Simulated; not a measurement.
# A thicker film of CaF2 (110) from five thinner ones

In a field along its normal an insulating film takes a dipole p. Written as a length, p/(ε₀AE), it should grow by 1 − 1/ε for each ångström added.

Set-up. Plane waves with PAW datasets (the program's set soft_2), PBE; fluorite films relaxed at a bulk in-plane lattice constant near the measured one, then held in weak fields of both signs with a dipole correction (A is the cell's area, E the outer field).

| run | distance between the outer atoms (Å) | p/(ε₀AE) (Å) |
| --- | --- | --- |
| 4 units | 5.918 | 4.624 |
| 5 units | 7.869 | 5.739 |
| 6 units | 9.840 | 6.832 |
| 7 units | 11.801 | 7.933 |
| 9 units | 15.730 | 10.131 |
| 12 units | 21.618 | ? |

**Question.** What value belongs in the row marked “?”, and how far can the other rows tell?

A least-squares line through the 5 rows shown has slope 0.5606 and intercept 1.3160; no row lies more than 0.012 Å off it. That slope means ε = 1/(1 − 0.5606) = 2.28. At 21.618 it gives 0.5606 × 21.618 + 1.3160 = 13.435 Å, beyond the rows fitted. Rounding and scatter of the rows alone allow about ±0.027 Å there.

The run itself gives 13.426 Å: a miss of −0.009 Å, or 0.1 % of the value. The length is met to within 1 %, though ε is more sensitive than the length: the two thickest films give ε = 2.27.

**Limits.** This is the electronic response alone. A unit is one step of the cut along the normal (a plane, a pair of planes or a cell), and the layers relax along it, away from their bulk spacing where the functional's lattice constant differs from the one held.

Measured cost of this study's runs, whether or not they are used above (CaF2), all on 16 threads of Arm Neoverse V1, shared host:

| run | level | atoms | k-mesh | cutoff | runs | wall time |
| --- | --- | --- | --- | --- | --- | --- |
| relaxation of atoms | PBE | 12 to 36 | 8×6×1 | 420 eV | 12 | 17 s to 3.1 min each |
| SCF | PBE | 12 to 36 | 8×6×1 | 420 eV | 17 | 6 to 60 s each |
| SCF and DOS | PBE | 36 | 8×6×1 | 420 eV | 1 | 52 s |
| SCF and bands | PBE | 3 | 10×10×10 | 420 eV | 1 | 0.62 s |
| align-bands (post-processing) | PBE | 36 | – | – | 2 | 0.07 to 0.09 s each |
| SCF | HSE06 | 3 | 6×6×6 | 420 eV | 1 | 2 s |
